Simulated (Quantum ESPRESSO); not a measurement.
# puckered SnS, 1 layer: a series in strain along the first axis, part 4 of 6

Aim: how the results for puckered SnS, 1 layer change with strain along the first axis.

Quantum ESPRESSO 7.5; plane-wave DFT, PBE, GBRV ultrasoft pseudopotentials.

So far. Step 3 (Relaxing the ions, -4 %): The relaxation lowers the energy by 7 meV an atom. Step 6 (Band structure, -4 %): Along this path the valence top lies near X and the conduction bottom at Γ.

## (7) Relaxation with pw.x, -3 %

File m1.relax.in:

```
&control
  prefix = 'm1.relax'
  outdir = './out'
  pseudo_dir = './pseudo'
  nstep = 40
  forc_conv_thr = 0.0003
  calculation = 'relax'
  tstress = .true.
/
&system
  ibrav = 0
  nat = 4
  ntyp = 2
  ecutwfc = 50
  ecutrho = 250
  occupations = 'smearing'
  smearing = 'fd'
  degauss = 0.002
/
&electrons
  conv_thr = 1e-09
  mixing_beta = 0.4
  electron_maxstep = 120
  mixing_mode = 'plain'
/
&ions
/
ATOMIC_SPECIES
  Sn  118.7100  sn_pbe_v1.4.uspp.F.UPF
  S   32.0600  s_pbe_v1.4.uspp.F.UPF
CELL_PARAMETERS angstrom
  4.08017469893000 0.00000000000000 0.00000000000000
  0.00000000000000 4.04674620600000 0.00000000000000
  0.00000000000000 0.00000000000000 17.63760000000000
ATOMIC_POSITIONS crystal
  Sn  0.032223951400 0.000000000000 0.417620261500
  S   0.467776048600 0.500000000000 0.436210213000
  S   0.967776048600 0.000000000000 0.563789787000
  Sn  0.532223951400 0.500000000000 0.582379738500
K_POINTS automatic
  8 8 1 0 0 0
```

The run is started by

```sh
OMP_NUM_THREADS=1 mpirun -n 4 pw.x -nk 4 -in m1.relax.in > m1.relax.out
```

The program printed:

```text
[banner, memory and clock lines left out]
Program PWSCF v.7.5 starts
[...]
Message from routine setup:
[...]
number of electrons       =        40.00
     number of Kohn-Sham states=           24
     kinetic-energy cutoff     =      50.0000  Ry
     charge density cutoff     =     250.0000  Ry
[...]
number of k points=    25  Fermi-Dirac smearing, width (Ry)=  0.0020
[...]
Dense  grid:   131255 G-vectors     FFT dimensions: (  40,  40, 180)
[...]
negative rho (up, down):  2.749E-04 0.000E+00
     Starting wfcs are   26 randomized atomic wfcs
[...]
negative rho (up, down):  9.534E-05 0.000E+00
[...]
estimated scf accuracy    <       1.30543788 Ry
[...]
negative rho (up, down):  1.849E-04 0.000E+00
[...]
estimated scf accuracy    <       0.10436744 Ry
[...]
negative rho (up, down):  2.620E-04 0.000E+00
[...]
estimated scf accuracy    <       0.01108482 Ry
[...]
negative rho (up, down):  3.179E-04 0.000E+00
[...]
estimated scf accuracy    <       0.00173251 Ry
[...]
negative rho (up, down):  3.642E-04 0.000E+00
[...]
estimated scf accuracy    <       0.00031069 Ry
[...]
negative rho (up, down):  3.730E-04 0.000E+00
[...]
estimated scf accuracy    <       0.00001470 Ry
[...]
negative rho (up, down):  3.805E-04 0.000E+00
[...]
estimated scf accuracy    <       0.00000311 Ry
[...]
negative rho (up, down):  3.837E-04 0.000E+00
[...]
estimated scf accuracy    <       0.00000072 Ry
[...]
negative rho (up, down):  3.851E-04 0.000E+00
[...]
estimated scf accuracy    <       0.00000031 Ry
[...]
negative rho (up, down):  3.858E-04 0.000E+00
[...]
estimated scf accuracy    <       0.00000001 Ry
[...]
negative rho (up, down):  3.863E-04 0.000E+00
[...]
estimated scf accuracy    <       0.00000002 Ry
[...]
negative rho (up, down):  3.866E-04 0.000E+00
[...]
estimated scf accuracy    <          2.9E-09 Ry
[...]
negative rho (up, down):  3.870E-04 0.000E+00
[...]
the Fermi energy is     0.3860 ev
!    total energy              =    -366.80157365 Ry
     estimated scf accuracy    <          4.9E-10 Ry
     smearing contrib. (-TS)   =      -0.00000000 Ry
     internal energy E=F+TS    =    -366.80157365 Ry
[...]
one-electron contribution =   -1095.99073554 Ry
     hartree contribution      =     560.90204102 Ry
     xc contribution           =    -102.85010779 Ry
     ewald contribution        =     271.13722867 Ry
     convergence has been achieved in  13 iterations
     negative rho (up, down):  3.870E-04 0.000E+00
[...]
Total force =     0.013089     Total SCF correction =     0.000081
[...]
negative rho (up, down):  3.870E-04 0.000E+00
[...]
negative rho (up, down):  3.851E-04 0.000E+00
[...]
negative rho (up, down):  3.848E-04 0.000E+00
[...]
estimated scf accuracy    <       0.00000994 Ry
[...]
negative rho (up, down):  3.849E-04 0.000E+00
[...]
estimated scf accuracy    <       0.00000136 Ry
[...]
negative rho (up, down):  3.849E-04 0.000E+00
[...]
estimated scf accuracy    <       0.00000031 Ry
[...]
negative rho (up, down):  3.850E-04 0.000E+00
[...]
estimated scf accuracy    <       0.00000005 Ry
[...]
negative rho (up, down):  3.851E-04 0.000E+00
[...]
estimated scf accuracy    <       0.00000001 Ry
[...]
negative rho (up, down):  3.851E-04 0.000E+00
[...]
the Fermi energy is     0.3814 ev
!    total energy              =    -366.80173557 Ry
     estimated scf accuracy    <          6.2E-10 Ry
     smearing contrib. (-TS)   =      -0.00000000 Ry
     internal energy E=F+TS    =    -366.80173557 Ry
[...]
one-electron contribution =   -1095.03770077 Ry
     hartree contribution      =     560.42934946 Ry
     xc contribution           =    -102.84685957 Ry
     ewald contribution        =     270.65347531 Ry
     convergence has been achieved in   6 iterations
     negative rho (up, down):  3.851E-04 0.000E+00
[...]
Total force =     0.011654     Total SCF correction =     0.000122
[...]
negative rho (up, down):  3.851E-04 0.000E+00
[...]
WARNING: bfgs curvature condition failed, Theta= 0.901
[...]
negative rho (up, down):  3.830E-04 0.000E+00
[...]
negative rho (up, down):  3.826E-04 0.000E+00
[...]
estimated scf accuracy    <       0.00001114 Ry
[...]
negative rho (up, down):  3.827E-04 0.000E+00
[...]
estimated scf accuracy    <       0.00000162 Ry
[...]
negative rho (up, down):  3.827E-04 0.000E+00
[...]
estimated scf accuracy    <       0.00000036 Ry
[...]
negative rho (up, down):  3.828E-04 0.000E+00
[...]
estimated scf accuracy    <       0.00000006 Ry
[...]
negative rho (up, down):  3.829E-04 0.000E+00
[...]
estimated scf accuracy    <       0.00000001 Ry
[...]
negative rho (up, down):  3.829E-04 0.000E+00
[...]
estimated scf accuracy    <          7.6E-10 Ry
[...]
negative rho (up, down):  3.829E-04 0.000E+00
[...]
estimated scf accuracy    <          8.7E-11 Ry
[...]
negative rho (up, down):  3.829E-04 0.000E+00
[...]
estimated scf accuracy    <          8.5E-11 Ry
[...]
negative rho (up, down):  3.829E-04 0.000E+00
[...]
the Fermi energy is     0.3753 ev
!    total energy              =    -366.80189628 Ry
     estimated scf accuracy    <          1.4E-11 Ry
     smearing contrib. (-TS)   =      -0.00000000 Ry
     internal energy E=F+TS    =    -366.80189628 Ry
[...]
one-electron contribution =   -1094.06102914 Ry
     hartree contribution      =     559.94523693 Ry
     xc contribution           =    -102.84345850 Ry
     ewald contribution        =     270.15735443 Ry
     convergence has been achieved in   9 iterations
     negative rho (up, down):  3.829E-04 0.000E+00
[...]
Total force =     0.010312     Total SCF correction =     0.000019
[...]
negative rho (up, down):  3.829E-04 0.000E+00
[...]
negative rho (up, down):  3.796E-04 0.000E+00
[...]
negative rho (up, down):  3.791E-04 0.000E+00
[...]
estimated scf accuracy    <       0.00002431 Ry
[...]
negative rho (up, down):  3.793E-04 0.000E+00
[...]
estimated scf accuracy    <       0.00000371 Ry
[...]
negative rho (up, down):  3.794E-04 0.000E+00
[...]
estimated scf accuracy    <       0.00000082 Ry
[...]
negative rho (up, down):  3.795E-04 0.000E+00
[...]
estimated scf accuracy    <       0.00000013 Ry
[...]
negative rho (up, down):  3.796E-04 0.000E+00
[...]
estimated scf accuracy    <       0.00000003 Ry
[...]
estimated scf accuracy    <       0.00000006 Ry
[...]
negative rho (up, down):  3.748E-04 0.000E+00
[...]
estimated scf accuracy    <       0.00000002 Ry
[...]
negative rho (up, down):  3.748E-04 0.000E+00
[...]
estimated scf accuracy    <          4.8E-10 Ry
[...]
negative rho (up, down):  3.749E-04 0.000E+00
[...]
estimated scf accuracy    <          7.0E-10 Ry
[...]
negative rho (up, down):  3.749E-04 0.000E+00
[...]
estimated scf accuracy    <          6.0E-11 Ry
[...]
negative rho (up, down):  3.749E-04 0.000E+00
[...]
the Fermi energy is     0.3482 ev
!    total energy              =    -366.80234315 Ry
     estimated scf accuracy    <          1.5E-11 Ry
     smearing contrib. (-TS)   =      -0.00000000 Ry
     internal energy E=F+TS    =    -366.80234315 Ry
[...]
one-electron contribution =   -1090.79586559 Ry
     hartree contribution      =     558.32609183 Ry
     xc contribution           =    -102.83181876 Ry
     ewald contribution        =     268.49924937 Ry
     convergence has been achieved in  10 iterations
     negative rho (up, down):  3.749E-04 0.000E+00
[...]
Total force =     0.006201     Total SCF correction =     0.000023
[...]
negative rho (up, down):  3.749E-04 0.000E+00
[...]
negative rho (up, down):  3.663E-04 0.000E+00
[...]
negative rho (up, down):  3.655E-04 0.000E+00
[...]
estimated scf accuracy    <       0.00010988 Ry
[...]
negative rho (up, down):  3.660E-04 0.000E+00
[...]
estimated scf accuracy    <       0.00002025 Ry
[...]
negative rho (up, down):  3.666E-04 0.000E+00
[...]
estimated scf accuracy    <       0.00000407 Ry
[...]
negative rho (up, down):  3.670E-04 0.000E+00
[...]
estimated scf accuracy    <       0.00000052 Ry
[...]
negative rho (up, down):  3.675E-04 0.000E+00
[...]
estimated scf accuracy    <       0.00000011 Ry
[...]
negative rho (up, down):  3.676E-04 0.000E+00
[...]
estimated scf accuracy    <       0.00000001 Ry
[...]
negative rho (up, down):  3.677E-04 0.000E+00
[...]
estimated scf accuracy    <          2.5E-09 Ry
[...]
negative rho (up, down):  3.678E-04 0.000E+00
[...]
estimated scf accuracy    <          1.1E-10 Ry
[...]
negative rho (up, down):  3.678E-04 0.000E+00
[...]
estimated scf accuracy    <          3.4E-11 Ry
[...]
negative rho (up, down):  3.679E-04 0.000E+00
[...]
the Fermi energy is     0.3190 ev
!    total energy              =    -366.80256159 Ry
     estimated scf accuracy    <          6.4E-13 Ry
     smearing contrib. (-TS)   =      -0.00000000 Ry
     internal energy E=F+TS    =    -366.80256159 Ry
[...]
one-electron contribution =   -1088.26155462 Ry
     hartree contribution      =     557.06881937 Ry
     xc contribution           =    -102.82260278 Ry
     ewald contribution        =     267.21277645 Ry
     convergence has been achieved in  10 iterations
     negative rho (up, down):  3.679E-04 0.000E+00
[...]
Total force =     0.004560     Total SCF correction =     0.000002
[...]
negative rho (up, down):  3.679E-04 0.000E+00
[...]
negative rho (up, down):  3.629E-04 0.000E+00
[...]
negative rho (up, down):  3.621E-04 0.000E+00
[...]
estimated scf accuracy    <       0.00006417 Ry
[...]
negative rho (up, down):  3.623E-04 0.000E+00
[...]
estimated scf accuracy    <       0.00001476 Ry
[...]
negative rho (up, down):  3.625E-04 0.000E+00
[...]
estimated scf accuracy    <       0.00000272 Ry
[...]
negative rho (up, down):  3.628E-04 0.000E+00
[...]
estimated scf accuracy    <       0.00000035 Ry
[...]
negative rho (up, down):  3.631E-04 0.000E+00
[...]
estimated scf accuracy    <       0.00000007 Ry
[...]
negative rho (up, down):  3.632E-04 0.000E+00
[...]
estimated scf accuracy    <          7.8E-09 Ry
[...]
negative rho (up, down):  3.633E-04 0.000E+00
[...]
estimated scf accuracy    <          2.5E-09 Ry
[...]
negative rho (up, down):  3.634E-04 0.000E+00
[...]
estimated scf accuracy    <          1.3E-10 Ry
[...]
negative rho (up, down):  3.634E-04 0.000E+00
[...]
estimated scf accuracy    <          2.8E-10 Ry
[...]
negative rho (up, down):  3.634E-04 0.000E+00
[...]
the Fermi energy is     0.4797 ev
!    total energy              =    -366.80264500 Ry
     estimated scf accuracy    <          4.2E-12 Ry
     smearing contrib. (-TS)   =      -0.00000000 Ry
     internal energy E=F+TS    =    -366.80264500 Ry
[...]
one-electron contribution =   -1086.70267513 Ry
     hartree contribution      =     556.29521511 Ry
     xc contribution           =    -102.81657685 Ry
     ewald contribution        =     266.42139187 Ry
     convergence has been achieved in  10 iterations
     negative rho (up, down):  3.634E-04 0.000E+00
[...]
Total force =     0.004479     Total SCF correction =     0.000011
[...]
negative rho (up, down):  3.634E-04 0.000E+00
[...]
negative rho (up, down):  3.624E-04 0.000E+00
[...]
negative rho (up, down):  3.620E-04 0.000E+00
[...]
estimated scf accuracy    <       0.00001550 Ry
[...]
negative rho (up, down):  3.619E-04 0.000E+00
[...]
estimated scf accuracy    <       0.00000338 Ry
[...]
negative rho (up, down):  3.619E-04 0.000E+00
[...]
estimated scf accuracy    <       0.00000024 Ry
[...]
negative rho (up, down):  3.620E-04 0.000E+00
[...]
estimated scf accuracy    <       0.00000009 Ry
[...]
negative rho (up, down):  3.620E-04 0.000E+00
[...]
estimated scf accuracy    <       0.00000003 Ry
[...]
negative rho (up, down):  3.620E-04 0.000E+00
[...]
estimated scf accuracy    <          5.0E-10 Ry
[...]
negative rho (up, down):  3.621E-04 0.000E+00
[...]
estimated scf accuracy    <          5.6E-10 Ry
[...]
negative rho (up, down):  3.621E-04 0.000E+00
[...]
estimated scf accuracy    <          8.1E-11 Ry
[...]
negative rho (up, down):  3.621E-04 0.000E+00
[...]
the Fermi energy is     0.4605 ev
!    total energy              =    -366.80267598 Ry
     estimated scf accuracy    <          8.0E-12 Ry
     smearing contrib. (-TS)   =      -0.00000000 Ry
     internal energy E=F+TS    =    -366.80267598 Ry
[...]
one-electron contribution =   -1086.48780679 Ry
     hartree contribution      =     556.18865891 Ry
     xc contribution           =    -102.81510000 Ry
     ewald contribution        =     266.31157191 Ry
     convergence has been achieved in   9 iterations
     negative rho (up, down):  3.621E-04 0.000E+00
[...]
Total force =     0.003937     Total SCF correction =     0.000006
[...]
negative rho (up, down):  3.621E-04 0.000E+00
[...]
negative rho (up, down):  3.621E-04 0.000E+00
[...]
negative rho (up, down):  3.618E-04 0.000E+00
[...]
estimated scf accuracy    <       0.00001906 Ry
[...]
negative rho (up, down):  3.616E-04 0.000E+00
[...]
estimated scf accuracy    <       0.00000364 Ry
[...]
negative rho (up, down):  3.617E-04 0.000E+00
[...]
estimated scf accuracy    <       0.00000044 Ry
[...]
negative rho (up, down):  3.617E-04 0.000E+00
[...]
estimated scf accuracy    <       0.00000015 Ry
[...]
negative rho (up, down):  3.618E-04 0.000E+00
[...]
estimated scf accuracy    <       0.00000002 Ry
[...]
negative rho (up, down):  3.618E-04 0.000E+00
[...]
estimated scf accuracy    <          9.1E-10 Ry
[...]
negative rho (up, down):  3.618E-04 0.000E+00
[...]
estimated scf accuracy    <          2.8E-10 Ry
[...]
negative rho (up, down):  3.618E-04 0.000E+00
[...]
estimated scf accuracy    <          5.3E-10 Ry
[...]
negative rho (up, down):  3.618E-04 0.000E+00
[...]
estimated scf accuracy    <          3.7E-11 Ry
[...]
negative rho (up, down):  3.618E-04 0.000E+00
[...]
estimated scf accuracy    <          1.1E-11 Ry
[...]
negative rho (up, down):  3.618E-04 0.000E+00
[...]
```

Run time: 10 min. Hardware: 4 MPI ranks of Arm Neoverse V1, shared host; peak memory 0.95 GiB; 40 min of CPU time.

Relaxation path:

| step | energy less that of the first step (eV) | largest force (eV/Å) |
| --- | --- | --- |
| 1 | 0.0000 | 0.1940 |
| 2 | -0.0022 | 0.1695 |
| 3 | -0.0044 | 0.1472 |
| 4 | -0.0072 | 0.1152 |
| 5 | -0.0105 | 0.0845 |
| 6 | -0.0134 | 0.0702 |
| 7 | -0.0146 | 0.0612 |
| 8 | -0.0150 | 0.0528 |
| 9 | -0.0154 | 0.0367 |
| 10 | -0.0156 | 0.0154 |
| 11 | -0.0156 | 0.0056 |

The atoms that moved most (Å):

```
atom      dx     dy      dz  length
 Sn4  -0.052  0.000   0.029   0.060
 Sn1  -0.052  0.000  -0.029   0.060
  S3   0.052  0.000  -0.022   0.056
  S2   0.052  0.000   0.022   0.056
```

The relaxed structure:

```xyz
4
Lattice="4.0802 0.0000 0.0000 0.0000 4.0467 0.0000 0.0000 0.0000 17.6376" Properties=species:S:1:pos:R:3
Sn    0.0795    0.0000    7.3365
S     1.9606    2.0234    7.7157
S     4.0007    0.0000    9.9219
Sn    2.1196    2.0234   10.3011
```

The relaxation lowers the energy by 4 meV an atom.

Read from the output:

| Quantity | Value |
| --- | --- |
| free energy | -4990.6052 eV |
| Fermi energy | 0.4595 eV |

## (8) Ground state, -3 %

File m1.scf.in:

```
&control
  prefix = 'm1.scf'
  outdir = './out'
  pseudo_dir = './pseudo'
  calculation = 'scf'
  tprnfor = .true.
/
&system
  ibrav = 0
  nat = 4
  ntyp = 2
  ecutwfc = 40
  ecutrho = 200
  occupations = 'smearing'
  smearing = 'fd'
  degauss = 0.002
  nbnd = 24
/
&electrons
  conv_thr = 1e-09
  mixing_beta = 0.4
  electron_maxstep = 120
  mixing_mode = 'plain'
/
ATOMIC_SPECIES
  Sn  118.7100  sn_pbe_v1.4.uspp.F.UPF
  S   32.0600  s_pbe_v1.4.uspp.F.UPF
CELL_PARAMETERS angstrom
  4.08017469893000 0.00000000000000 0.00000000000000
  0.00000000000000 4.04674620600000 0.00000000000000
  0.00000000000000 0.00000000000000 17.63760000000000
ATOMIC_POSITIONS crystal
  Sn  0.019482382700 0.000000000000 0.415958849600
  S   0.480517617300 0.500000000000 0.437459374500
  S   0.980517617300 0.000000000000 0.562540625500
  Sn  0.519482382700 0.500000000000 0.584041150400
K_POINTS automatic
  8 8 1 0 0 0
```

The run is started by

```sh
OMP_NUM_THREADS=1 mpirun -n 4 pw.x -nk 4 -in m1.scf.in > m1.scf.out
```

The program printed:

```text
[banner, memory and clock lines left out]
Program PWSCF v.7.5 starts
[...]
Message from routine setup:
[...]
number of electrons       =        40.00
     number of Kohn-Sham states=           24
     kinetic-energy cutoff     =      40.0000  Ry
     charge density cutoff     =     200.0000  Ry
[...]
number of k points=    25  Fermi-Dirac smearing, width (Ry)=  0.0020
[...]
Dense  grid:    94011 G-vectors     FFT dimensions: (  36,  36, 160)
[...]
negative rho (up, down):  2.853E-04 0.000E+00
     Starting wfcs are   26 randomized atomic wfcs
[...]
negative rho (up, down):  4.056E-05 0.000E+00
[...]
estimated scf accuracy    <       1.29321997 Ry
[...]
negative rho (up, down):  9.071E-06 0.000E+00
[...]
estimated scf accuracy    <       0.11387291 Ry
[...]
negative rho (up, down):  7.943E-06 0.000E+00
[...]
estimated scf accuracy    <       0.00951970 Ry
[...]
negative rho (up, down):  2.845E-05 0.000E+00
[...]
estimated scf accuracy    <       0.00139094 Ry
[...]
negative rho (up, down):  4.006E-05 0.000E+00
[...]
estimated scf accuracy    <       0.00010531 Ry
[...]
negative rho (up, down):  3.892E-05 0.000E+00
[...]
estimated scf accuracy    <       0.00002052 Ry
[...]
negative rho (up, down):  4.439E-05 0.000E+00
[...]
estimated scf accuracy    <       0.00001675 Ry
[...]
negative rho (up, down):  4.615E-05 0.000E+00
[...]
estimated scf accuracy    <       0.00000042 Ry
[...]
negative rho (up, down):  4.749E-05 0.000E+00
[...]
estimated scf accuracy    <       0.00000054 Ry
[...]
negative rho (up, down):  4.834E-05 0.000E+00
[...]
estimated scf accuracy    <          6.7E-09 Ry
[...]
negative rho (up, down):  4.889E-05 0.000E+00
[...]
estimated scf accuracy    <       0.00000002 Ry
[...]
negative rho (up, down):  4.922E-05 0.000E+00
[...]
estimated scf accuracy    <          1.4E-09 Ry
[...]
negative rho (up, down):  4.974E-05 0.000E+00
[...]
the Fermi energy is     0.5068 ev
!    total energy              =    -366.79004980 Ry
     estimated scf accuracy    <          4.2E-11 Ry
     smearing contrib. (-TS)   =      -0.00000000 Ry
     internal energy E=F+TS    =    -366.79004980 Ry
[...]
one-electron contribution =   -1088.33124493 Ry
     hartree contribution      =     557.11479672 Ry
     xc contribution           =    -102.82139067 Ry
     ewald contribution        =     267.24778907 Ry
     convergence has been achieved in  13 iterations
     negative rho (up, down):  4.974E-05 0.000E+00
[...]
Total force =     0.000404     Total SCF correction =     0.000038
[...]
```

Elapsed: 39 s, on 4 MPI ranks; peak memory 0.72 GiB.

Read from the output:

* free energy: -4990.4329 eV
* Fermi energy: 0.5068 eV
* valence top, on the run's zero: -0.2725 eV
* conduction bottom, on the run's zero: 1.067 eV
* gap by band count: 1.340 eV

(Continued in part 5 of 6.)

[Logs are printed without paths, hosts, clocks, repeated set-up lines and the standing remarks that a program may print on its own settings, such as how far it seeks lower states.]

[Hosts, paths, dates, database ids (printed as entryN), source tags and the programs' standing remarks are cut or masked in the printed files.]

[Maps of the electrostatic potential energy from the unnamed code leave out the sawtooth potential of an applied field or a dipole correction, so their vacuum need not be flat; planar profiles and work functions include it.]
